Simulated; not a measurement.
Entries from a set of simulations; values are calculated unless marked as measured.

## 3-layer 1T-MgI2 (AA) in a perpendicular field

The cell holds 9 atoms: 6 I and 3 Mg. Its edges and angles: a = 4.133 Å, b = 4.133 Å, c = 35.047 Å, α = 90.0°, β = 90.0°, γ = 120.0°. Regions: layer 1: 1T-MgI2, 3 atoms (2 I and 1 Mg); layer 2: 1T-MgI2, 3 atoms (2 I and 1 Mg); layer 3: 1T-MgI2, 3 atoms (2 I and 1 Mg). Vacuum lies along c.

```xyz
9
Lattice="4.1329 0.0000 0.0000 -2.0664 3.5792 0.0000 0.0000 0.0000 35.0471" Properties=species:S:1:pos:R:3
I     2.0664    1.1931    9.0000
Mg    0.0000    0.0000   10.6776
I     0.0000    2.3861   12.3533
I     2.0664    1.1931   15.8488
Mg    0.0000    0.0000   17.5236
I     0.0000    2.3861   19.1984
I     2.0664    1.1931   22.6939
Mg    0.0000    0.0000   24.3696
I     0.0000    2.3861   26.0471
```

```yaml
method: plane-wave DFT, PBE-D4, built-in PAW (and 2 further levels or steps)
program: unnamed code
settings_of_one_run: cutoff 420 eV, 12×12×1 k-mesh, smearing width 0.02585 eV, 3 layers, stack 3-layer 1T-MgI2 (AA), PAW set soft 2
cost: 11 runs, 31 min in all on 4 threads of Arm Neoverse V1, shared host (the runs of this entry)
notes: The program’s warnings: xc potential rough in thin density. Semilocal functionals give gaps that are too small, and excitons are not included. The field series itself is without spin-orbit coupling.
gap_without_field: 3.60 eV
ionisation_energy_upper_face: 6.33 eV
electron_affinity_upper_face: 2.74 eV
equivalent_conductor_thickness_atoms_held: 15.5 Å
```

The induced dipole equals that of a perfect conductor 15.51 Å thick, while the outer atoms lie 17.05 Å apart; an out-of-plane ε follows only once a thickness t is chosen, by 1 − 1/ε = 15.51 Å / t. The gap goes from 3.60 eV to 2.43 eV at 0.35 V/Å. In a field the lowest empty level of a wide-gap layer can be a state in the vacuum, whose place depends on the cell.

[Logs are printed without paths, hosts, clocks, repeated set-up lines and the standing remarks that a program may print on its own settings, such as how far it seeks lower states.]

[Hosts, paths, dates, database ids (printed as entryN), source tags and the programs' standing remarks are cut or masked in the printed files.]

[Maps of the electrostatic potential energy from the program leave out the sawtooth potential of an applied field or a dipole correction, so their vacuum need not be flat; planar profiles and work functions include it.]
